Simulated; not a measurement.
## The 1T-PtTe2 monolayer under a gate

Wanted: Fermi level and gate voltage of the 1T-PtTe2 monolayer as it is charged.

Program: an electronic-structure code. Level of theory: plane-wave DFT, PBE-D3(BJ), built-in PAW. Results are calculated unless marked as measured.

### 1. Set-up

The cell holds 3 atoms: 2 Te and 1 Pt. Its edges and angles: a = 4.020 Å, b = 4.020 Å, c = 35.848 Å, α = 90.0°, β = 90.0°, γ = 120.0°. Vacuum lies along c.

### 2. Relaxing the slab

The starting cell is a guess, so the in-plane lattice and the atoms are relaxed first, with the slab cut off from its images along the normal.

input.yaml reads:

```yaml
crystal:
  lattice:
    - [4.02, 0.0, 0.0]
    - [-2.01, 3.4814221232, 0.0]
    - [0.0, 0.0, 35.8483267746]
  atoms:
    - { symbol: Te, position: [0.6666666667, 0.3333333333, 0.4658515893] }
    - { symbol: Pt, position: [0.0, 0.0, 0.5] }
    - { symbol: Te, position: [0.3333333333, 0.6666666667, 0.5341484107] }
  periodic: [true, true, false]
kpoints:
  mp_grid: { grid: [12, 12, 1] }
hamiltonian:
  xc: pbe
  dispersion: d3bj
scf:
  occupations: { method: fermi_dirac, width: 0.05 }
  convergence: { dr2_threshold: 1.0e-09 }
relax:
  f_tol: 0.004
  max_steps: 90
  cell: {}
output:
  write_potential: true
  write_density: true
  volumetric_format: npy
```

Command:

```bash
> dft run input.yaml --threads 4 --pin off --max-ram 16384MiB --backend cpu --events-out ev --progress --plain --runs-dir out
```

Numbers of over 12 decimals in the logs are rounded to 6 here.

The program printed:

```text
Warning: relax.cell: scf.convergence.dr2_threshold = 1e-9 eV is looser than the 1.93597299264e-10 eV advised for a relaxation that steers and ends on the stress (1e-10 eV for each atom of the cell: 3, times the square of relax.cell.stress_2d_tol = 0.05 N/m over 12.4 Å (the atoms' height at the walk's start and 5 Å past either face), 4.017e-2 GPa, over a crystal's default 0.05). What an SCF threshold leaves in a stress goes as its square root, and in the free energy as the threshold itself, and one threshold admits the most on a small cell: [figures from the program's tests cut] Set scf.convergence.dr2_threshold to 1.93597299264e-10 eV or tighter. [rest of the remark cut]
Engine: dft, x86_64-unknown-linux-gnu
Pseudopotentials: kind: paw
Pseudopotential: Te, paw, valence charge 16, recommended cutoff 420 eV (normal), Te.paw
Pseudopotential: Pt, paw, valence charge 18, recommended cutoff 420 eV (normal), Pt.paw
Functional definition: PBE
  parameter kappa = 0.804
  parameter beta = 0.066725
  exchange = pbe_x(kappa = kappa, mu = beta*pi^2/3)
  correlation = pbe_c(beta = beta)
Crystal: 3 atoms, lattice volume = 501.709 Å³
Basis set: ecut = 420 eV, 9863 PW (Γ), exchange–correlation on 54×54×480 points (8 copies of the dense FFT grid, shifted against one another)
Bands: 30, of which v1, the nominal top of the filled ones, is band 25 counted from 1 (24 counted from 0)
Symmetry: 12 space group operations
Space group: P-3m1 (ITA 164), of the structure as read, at distance tolerance 7.9e-5 Å
k-points: 19 of 144
Non-local potential: Te, projectors of the file, l = 0: 2, l = 1: 2, l = 2: 2, l = 3: 2
Non-local potential: Pt, projectors of the file, l = 0: 3, l = 1: 2, l = 2: 2, l = 3: 1
PAW form: soft (Blöchl's): semilocal exchange-correlation on the pseudo side does not see the compensation charge
PAW one-centre angular grid: Te, 590 points (default); XC on 64 Gauss nodes
PAW one-centre angular grid: Pt, 590 points (default); XC on 64 Gauss nodes
Initial density: superposition of atomic densities (neutral atoms: chi_scale 0, normalization atom), corrected by the library's trained network
Initial wavefunctions: pseudopotential atomic-orbital guess
Functional: x = pbe(κ = 0.804, μ = 0.219515), c = pbe(β = 0.066725)
SCF iter   1: F=—  HF=-26484.738646 eV  |F-HF|=—  |Δ(HF+E_count)|=         —  Δρ=1.19e-3  dr2=8.89e-3  ethr=1.77e-3  ⟨swp⟩=16.4  Hψ=4285  notcnv=0
preconditioner: auto → Resta (q_TF=auto, 1.858 Å⁻¹)  ε∞=1.8  [insulator: Δε(μ)=0.679 eV  Ē_g=8.804 eV  σ=0.050 eV  W_gap=1.00  n_scr=50 (ndim 8)  ℏωp=7.8 eV  f_vac=0.814  D(μ)=0.01/eV (n_scr^D=0)  ε∞_Penn≈1.8  vacuum switching on, ρ_ref=5.6e-3 e/Å³]
SCF iter   2: F=—  HF=-26484.732855 eV  |F-HF|=—  |Δ(HF+E_count)|=   5.79e-3  Δρ=5.15e-4  dr2=2.09e-3  ethr=1.78e-5  ⟨swp⟩=4.2  Hψ=1766  notcnv=0  defer=2
SCF iter   3: F=—  HF=-26484.733041 eV  |F-HF|=—  |Δ(HF+E_count)|=   1.86e-4  Δρ=3.62e-4  dr2=7.10e-4  ethr=4.18e-6  ⟨swp⟩=3.2  Hψ=1104  notcnv=0  defer=2
SCF iter   4: F=—  HF=-26484.733146 eV  |F-HF|=—  |Δ(HF+E_count)|=   1.05e-4  Δρ=1.53e-4  dr2=8.14e-5  ethr=1.42e-6  ⟨swp⟩=2.9  Hψ=911  notcnv=0  defer=2
SCF iter   5: F=—  HF=-26484.733214 eV  |F-HF|=—  |Δ(HF+E_count)|=   6.78e-5  Δρ=4.86e-5  dr2=9.73e-6  ethr=1.63e-7  ⟨swp⟩=3.4  Hψ=1102  notcnv=0  defer=2
SCF iter   6: F=—  HF=-26484.733224 eV  |F-HF|=—  |Δ(HF+E_count)|=   9.65e-6  Δρ=8.75e-6  dr2=2.68e-7  ethr=1.95e-8  ⟨swp⟩=3.1  Hψ=1098  notcnv=0  defer=2
SCF iter   7: F=—  HF=-26484.733286 eV  |F-HF|=—  |Δ(HF+E_count)|=   6.21e-5  Δρ=2.06e-6  dr2=2.26e-8  ethr=5.36e-10  ⟨swp⟩=3.8  Hψ=1416  notcnv=0  defer=2
SCF iter   8: F=-26484.733286 eV  HF=-26484.733286 eV  |F-HF|=1.05e-9  |Δ(HF+E_count)|=   9.50e-9  Δρ=3.93e-7  dr2=5.09e-10  ethr=2.00e-12  ⟨swp⟩=12.1  Hψ=5170  notcnv=0
SCF 1 converged in 8 iterations: F = -26484.733286 eV  dr2 = 5.09e-10
  greatest PAW one-centre occupation: 1.000 electrons in one spin orbital (limit 2), on the Pt atom at site 1 (counted from 0), in its partial waves of l = 0
relax step   1: F+E_penalty+E_count = -26484.73328590 eV  Δ(F+E_penalty+E_count) = +0.000e0 eV  max|allowed force component| = 1.957e0 eV/Å  Δτ_max = 0.0000 Å  P = +4.099 N/m  Ω = 501.709 Å³  fix = [c, alpha, beta]  reactions: c +0.000 N/m  (8 SCF iters, accepted)
Crystal: 3 atoms, lattice volume = 505.324 Å³
Basis set: ecut = 420 eV, 9947 PW (Γ), exchange–correlation on 54×54×480 points (8 copies of the dense FFT grid, shifted against one another)
Initial density: handed on by an earlier stage of this run
Initial wavefunctions: those handed on with the density
iter 1 solved again at ethr=1.29e-4 eV; its pass at ethr=3.10e-3 eV (dr2=6.46e-2 eV) is discarded
SCF iter   1: F=—  HF=-26485.014641 eV  |F-HF|=—  |Δ(HF+E_count)|=         —  Δρ=4.27e-3  dr2=6.68e-2  ethr=1.29e-4  ⟨swp⟩=2.3  Hψ=4298  notcnv=0
preconditioner: auto → Resta (q_TF=auto, 1.855 Å⁻¹)  ε∞=1.9  [insulator: Δε(μ)=0.721 eV  Ē_g=8.158 eV  σ=0.050 eV  W_gap=1.00  n_scr=50 (ndim 8)  ℏωp=7.7 eV  f_vac=0.803  D(μ)=0.00/eV (n_scr^D=0)  ε∞_Penn≈1.9  vacuum switching on, ρ_ref=4.8e-3 e/Å³]
SCF iter   2: F=—  HF=-26485.006110 eV  |F-HF|=—  |Δ(HF+E_count)|=   8.53e-3  Δρ=2.47e-3  dr2=2.19e-2  ethr=1.29e-4  ⟨swp⟩=4.5  Hψ=1354  notcnv=0
SCF iter   3: F=—  HF=-26485.007317 eV  |F-HF|=—  |Δ(HF+E_count)|=   1.21e-3  Δρ=1.55e-3  dr2=1.79e-2  ethr=4.39e-5  ⟨swp⟩=2.6  Hψ=840  notcnv=0
SCF iter   4: F=—  HF=-26485.005126 eV  |F-HF|=—  |Δ(HF+E_count)|=   2.19e-3  Δρ=4.31e-4  dr2=7.59e-4  ethr=3.59e-5  ⟨swp⟩=2.9  Hψ=1002  notcnv=0
SCF iter   5: F=—  HF=-26485.005135 eV  |F-HF|=—  |Δ(HF+E_count)|=   9.20e-6  Δρ=9.17e-5  dr2=3.20e-5  ethr=1.52e-6  ⟨swp⟩=3.0  Hψ=955  notcnv=0
SCF iter   6: F=—  HF=-26485.005173 eV  |F-HF|=—  |Δ(HF+E_count)|=   3.77e-5  Δρ=2.18e-5  dr2=2.88e-6  ethr=6.40e-8  ⟨swp⟩=3.3  Hψ=1145  notcnv=0
SCF iter   7: F=—  HF=-26485.005237 eV  |F-HF|=—  |Δ(HF+E_count)|=   6.43e-5  Δρ=4.49e-6  dr2=1.11e-7  ethr=5.76e-9  ⟨swp⟩=2.9  Hψ=952  notcnv=0
SCF iter   8: F=—  HF=-26485.005237 eV  |F-HF|=—  |Δ(HF+E_count)|=   5.91e-8  Δρ=1.00e-6  dr2=7.17e-9  ethr=2.23e-10  ⟨swp⟩=3.4  Hψ=1255  notcnv=0
SCF iter   9: F=-26485.005237 eV  HF=-26485.005237 eV  |F-HF|=1.19e-9  |Δ(HF+E_count)|=   4.74e-9  Δρ=1.09e-7  dr2=6.17e-11  ethr=2.00e-12  ⟨swp⟩=12.3  Hψ=4342  notcnv=0
SCF 2 converged in 9 iterations: F = -26485.005237 eV  dr2 = 6.17e-11
relax step   2: F+E_penalty+E_count = -26485.00523708 eV  Δ(F+E_penalty+E_count) = -2.720e-1 eV  max|allowed force component| = 4.614e-1 eV/Å  Δτ_max = 0.1979 Å  P = -2.300 N/m  Ω = 505.324 Å³  energy of the carried Pulay correction = -1.446e-4 eV  fix = [c, alpha, beta]  reactions: c -0.000 N/m  (9 SCF iters, accepted)
Crystal: 3 atoms, lattice volume = 502.929 Å³
Basis set: ecut = 420 eV, 9899 PW (Γ), exchange–correlation on 54×54×480 points (8 copies of the dense FFT grid, shifted against one another)
iter 1 solved again at ethr=9.85e-6 eV; its pass at ethr=3.10e-3 eV (dr2=4.93e-3 eV) is discarded
SCF iter   1: F=—  HF=-26485.031253 eV  |F-HF|=—  |Δ(HF+E_count)|=         —  Δρ=1.06e-3  dr2=4.28e-3  ethr=9.85e-6  ⟨swp⟩=3.7  Hψ=3754  notcnv=0
preconditioner: auto → Resta (q_TF=auto, 1.857 Å⁻¹)  ε∞=1.9  [insulator: Δε(μ)=0.840 eV  Ē_g=8.274 eV  σ=0.050 eV  W_gap=1.00  n_scr=50 (ndim 8)  ℏωp=7.8 eV  f_vac=0.807  D(μ)=0.00/eV (n_scr^D=0)  ε∞_Penn≈1.9  vacuum switching on, ρ_ref=5.0e-3 e/Å³]
SCF iter   2: F=—  HF=-26485.030682 eV  |F-HF|=—  |Δ(HF+E_count)|=   5.71e-4  Δρ=6.32e-4  dr2=1.59e-3  ethr=8.56e-6  ⟨swp⟩=3.6  Hψ=1122  notcnv=0
SCF iter   3: F=—  HF=-26485.030726 eV  |F-HF|=—  |Δ(HF+E_count)|=   4.39e-5  Δρ=4.20e-4  dr2=1.35e-3  ethr=3.18e-6  ⟨swp⟩=2.9  Hψ=958  notcnv=0
SCF iter   4: F=—  HF=-26485.030539 eV  |F-HF|=—  |Δ(HF+E_count)|=   1.87e-4  Δρ=9.24e-5  dr2=3.55e-5  ethr=2.70e-6  ⟨swp⟩=2.6  Hψ=839  notcnv=0
SCF iter   5: F=—  HF=-26485.030535 eV  |F-HF|=—  |Δ(HF+E_count)|=   3.56e-6  Δρ=2.45e-5  dr2=2.73e-6  ethr=7.10e-8  ⟨swp⟩=3.5  Hψ=1027  notcnv=0
SCF iter   6: F=—  HF=-26485.030595 eV  |F-HF|=—  |Δ(HF+E_count)|=   5.94e-5  Δρ=6.19e-6  dr2=2.89e-7  ethr=5.45e-9  ⟨swp⟩=3.6  Hψ=1277  notcnv=0
SCF iter   7: F=—  HF=-26485.030595 eV  |F-HF|=—  |Δ(HF+E_count)|=   5.89e-8  Δρ=1.05e-6  dr2=4.93e-9  ethr=5.79e-10  ⟨swp⟩=2.7  Hψ=871  notcnv=0
SCF iter   8: F=—  HF=-26485.030595 eV  |F-HF|=—  |Δ(HF+E_count)|=   1.11e-8  Δρ=3.56e-7  dr2=1.00e-9  ethr=2.00e-12  ⟨swp⟩=12.7  Hψ=4503  notcnv=0
SCF iter   9: F=-26485.030595 eV  HF=-26485.030595 eV  |F-HF|=1.46e-11  |Δ(HF+E_count)|=   1.18e-9  Δρ=4.56e-8  dr2=1.29e-11  ethr=2.00e-12  ⟨swp⟩=9.5  Hψ=3329  notcnv=0
SCF 3 converged in 9 iterations: F = -26485.030595 eV  dr2 = 1.29e-11
relax step   3: F+E_penalty+E_count = -26485.03059487 eV  Δ(F+E_penalty+E_count) = -2.536e-2 eV  max|allowed force component| = 9.457e-2 eV/Å  Δτ_max = 0.0494 Å  P = -0.834 N/m  Ω = 502.929 Å³  energy of the carried Pulay correction = -4.893e-5 eV  fix = [c, alpha, beta]  reactions: c -0.000 N/m  (9 SCF iters, accepted)
[...]
relax step   4: F+E_penalty+E_count = -26485.04150013 eV  Δ(F+E_penalty+E_count) = -1.091e-2 eV  max|allowed force component| = 1.865e-2 eV/Å  Δτ_max = 0.0226 Å  P = -0.400 N/m  Ω = 495.456 Å³  energy of the carried Pulay correction = +2.525e-4 eV  fix = [c, alpha, beta]  reactions: c -0.000 N/m  (8 SCF iters, accepted)
[...]
relax step   5: F+E_penalty+E_count = -26485.04377892 eV  Δ(F+E_penalty+E_count) = -2.279e-3 eV  max|allowed force component| = 3.001e-3 eV/Å  Δτ_max = 0.0128 Å  P = +0.017 N/m  Ω = 490.131 Å³  energy of the carried Pulay correction = +4.701e-4 eV  fix = [c, alpha, beta]  reactions: c +0.000 N/m  (8 SCF iters, accepted)
Initial wavefunctions: pseudopotential atomic-orbital guess (no wavefunctions were taken with the density)
iter 1 solved again at ethr=1.77e-6 eV; its pass at ethr=3.10e-3 eV (dr2=8.83e-4 eV) is discarded
SCF iter   1: F=—  HF=-26485.043243 eV  |F-HF|=—  |Δ(HF+E_count)|=         —  Δρ=1.66e-5  dr2=2.26e-7  ethr=1.77e-6  ⟨swp⟩=6.2  Hψ=6268  notcnv=0
eigensolver tolerance schedule: the retry pair's looser diagonalisation over-reported the residual by 3897.99 of it (diagonalisation noise at an unbounded share of the residual, at the tolerance the schedule requests for it); recorded, not acted on — ethr = c·dr2/N_el stays at c = 1.0e-1
preconditioner: auto → Resta (q_TF=auto, 1.865 Å⁻¹)  ε∞=1.9  [insulator: Δε(μ)=0.664 eV  Ē_g=8.319 eV  σ=0.050 eV  W_gap=1.00  n_scr=50 (ndim 8)  ℏωp=7.9 eV  f_vac=0.804  D(μ)=0.00/eV (n_scr^D=0)  ε∞_Penn≈1.9  vacuum switching on, ρ_ref=5.0e-3 e/Å³]
SCF iter   2: F=—  HF=-26485.043322 eV  |F-HF|=—  |Δ(HF+E_count)|=   7.93e-5  Δρ=8.50e-6  dr2=1.35e-7  ethr=4.53e-10  ⟨swp⟩=4.8  Hψ=1815  notcnv=0
SCF iter   3: F=—  HF=-26485.043322 eV  |F-HF|=—  |Δ(HF+E_count)|=   5.80e-8  Δρ=5.45e-6  dr2=1.92e-7  ethr=2.70e-10  ⟨swp⟩=2.7  Hψ=1127  notcnv=0
SCF iter   4: F=—  HF=-26485.043322 eV  |F-HF|=—  |Δ(HF+E_count)|=   1.93e-8  Δρ=1.16e-6  dr2=2.32e-9  ethr=2.70e-10  ⟨swp⟩=2.6  Hψ=831  notcnv=0
SCF iter   5: F=-26485.043322 eV  HF=-26485.043322 eV  |F-HF|=1.53e-10  |Δ(HF+E_count)|=   1.11e-9  Δρ=2.00e-7  dr2=2.09e-10  ethr=2.00e-12  ⟨swp⟩=19.2  Hψ=5122  notcnv=0
SCF 6 converged in 5 iterations: F = -26485.043322 eV  dr2 = 2.09e-10
relax step   6: F+E_penalty+E_count = -26485.04332197 eV  Δ(F+E_penalty+E_count) = +4.570e-4 eV  max|allowed force component| = 3.049e-3 eV/Å  Δτ_max = 0.0000 Å  P = +0.017 N/m  Ω = 490.131 Å³  fix = [c, alpha, beta]  reactions: c +0.000 N/m  stress off target by 1.70e-2 N/m on what of the cell is left free  SCF on the basis re-selected at this cell (its energy is not comparable with the rows above)  (5 SCF iters)
basis re-selected at this cell: Δ(F+E_penalty+E_count) = +4.570e-4 eV, ΔP = -0.000 N/m vs the last step (what re-selecting the basis moved, of the pressure what is left beyond the Pulay correction that the steps carried, after the strain that the cell walked since its last selection, with what the two solves' SCF thresholds leave and, on support functions, any second-order correction that the steps lacked; it is no m [...]
SCF converged after 5 iterations
Free energy (F): -26485.043322 eV
Harris-Foulkes:  -26485.043322 eV  (|F-HF|=1.53e-10)
Internal energy: -26485.043235 eV  (E = F + TS)
E sigma→0 (E₀):  -26485.043279 eV
Entropy (-TS):   -0.000087 eV (-0.029 meV/atom)
Fermi energy:    -4.355872 eV
--- Per-component energies (eV) ---
  E_band       = -1594.111327
  E_kinetic    = 999.512064
  E_local      = -129292.603538  (includes V_loc(G=0)·N_el)
  E_nonlocal   = -421.731904
  E_hartree    = 64340.857251
  E_xc         = -510.630412
  E_vxc        = -511.419076  (∫ρ·V_xc dr)
  E_paw        = -18779.246841  (= ΣΔE_a)
  E_vpaw       = -1049.585148  (= ΣTr[D̂ρ^β])
  E_aug_tail   = -0.000156  (compensation charges beyond the density's cutoff)
  E_ewald      = 57179.836897
  E_disp       = -1.036596  (pairwise vdW)
  E_smearing   = -0.000087  (= −TS)
  E_closure    = -0.000000  (closes the sum)
  Σ components = -26485.043322   (vs F -26485.043322, Δ=0.00e0)
--- Forces (eV/Å), atoms counted from 1 ---
  atom   1  Te     0.00000000     0.00000000    -0.00304930
  atom   2  Pt     0.00000000     0.00000000     0.00000000
  atom   3  Te    -0.00000000    -0.00000000     0.00304930
  max |Σ_I F_I| component: 9.86e-31 eV/Å
--- 2D stress c σ (N/m, compression-positive) ---
        0.016959      -0.000000      -0.000000
       -0.000000       0.016959       0.000000
       -0.000000       0.000000       0.000000
  P = ½ c Tr σ = 0.0170 N/m
--- Band table (eV; the first three rows and the last of 19) ---
  k-point 0: bands = [... 21 lower, -6.7119, -5.4643, -4.6677, -4.6677, -2.3189, -2.3189, -0.9225, -0.6310, ... 1 higher]
  k-point 1: bands = [... 21 lower, -6.8418, -5.3464, -4.9376, -4.7300, -2.8685, -2.4392, -0.7213, -0.4291, ... 1 higher]
  k-point 2: bands = [... 21 lower, -7.1883, -5.4577, -5.0863, -4.9629, -3.7202, -2.6338, -0.3220, -0.1455, ... 1 higher]
  k-point 18: bands = [... 21 lower, -7.8485, -7.3054, -6.3943, -6.3943, -3.6767, -3.6767, -0.3636, 1.8187, ... 1 higher]
  the weakly bound empty levels are not read free of the cell's end (no_gap_told)
--- Relaxed structure (5 steps of the walk, 5 accepted, 1 SCFs on fresh bases) ---
  F+E_penalty+E_count = -26485.04332197 eV   max|allowed force component| = 3.049e-3 eV/Å   (the final SCF, on the basis selected at the relaxed cell)
  cell:  # Å, volume = 490.1309 Å³
    - [3.973345, 0, 0]
    - [-1.986672, 3.441018, 0]
    - [0, 0, 35.8483267746]
  atoms:
    - { symbol: Te, position: [0.666667, 0.333333, 0.460722] }
    - { symbol: Pt, position: [0, 0, 0.5] }
    - { symbol: Te, position: [0.333333, 0.666667, 0.539278] }
```

It took 15 s on 4 threads of Intel Xeon Platinum 8559C (Emerald Rapids), shared host; peak memory 1 GiB; 58 s of CPU time.

Step by step:

```
step  energy less that of the first step (eV)  largest force component (eV/Å)  volume (Å³)
   1                                   0.0000                          1.9573       501.71
   2                                  -0.2720                          0.4614       505.32
   3                                  -0.2973                          0.0946       502.93
   4                                  -0.3082                          0.0187       495.46
   5                                  -0.3105                          0.0030       490.13
  6*                                  -0.3100                          0.0030       490.13
```

Relaxation steps marked * repeat the geometry before them on a plane-wave basis chosen anew for their cell, so energy and pressure can jump there.

Forces are held to the 12 operations that the run works with; a distortion that breaks them can't arise in this run.

```
cell as run  before  after  change
      a (Å)   4.020  3.973  -1.2 %
      b (Å)   4.020  3.973  -1.2 %
```

The atoms that moved most (Å, along periodic axes as changes of fractional coordinates times the final cell, across vacuum about the mean position):

```
atom     dx     dy      dz  length
 Te1  0.000  0.000  -0.184   0.184
 Te3  0.000  0.000   0.184   0.184
```

Final coordinates:

```xyz
3
Lattice="3.9733 0.0000 0.0000 -1.9867 3.4410 0.0000 0.0000 0.0000 35.8483" Properties=species:S:1:pos:R:3
Te    1.9867    1.1470   16.5161
Pt    0.0000    0.0000   17.9242
Te    0.0000    2.2940   19.3322
```

The lattice constant a goes from 4.020 to 3.973 Å.

(Part 1 of 3 ends here.)

[Logs are printed without paths, hosts, clocks, repeated set-up lines and the standing remarks that a program may print on its own settings, such as how far it seeks lower states.]

[Hosts, paths, dates, database ids (printed as entryN), source tags and the programs' standing remarks are cut or masked in the printed files.]

[Maps of the electrostatic potential energy from the program leave out the sawtooth potential of an applied field or a dipole correction, so their vacuum need not be flat; planar profiles and work functions include it.]
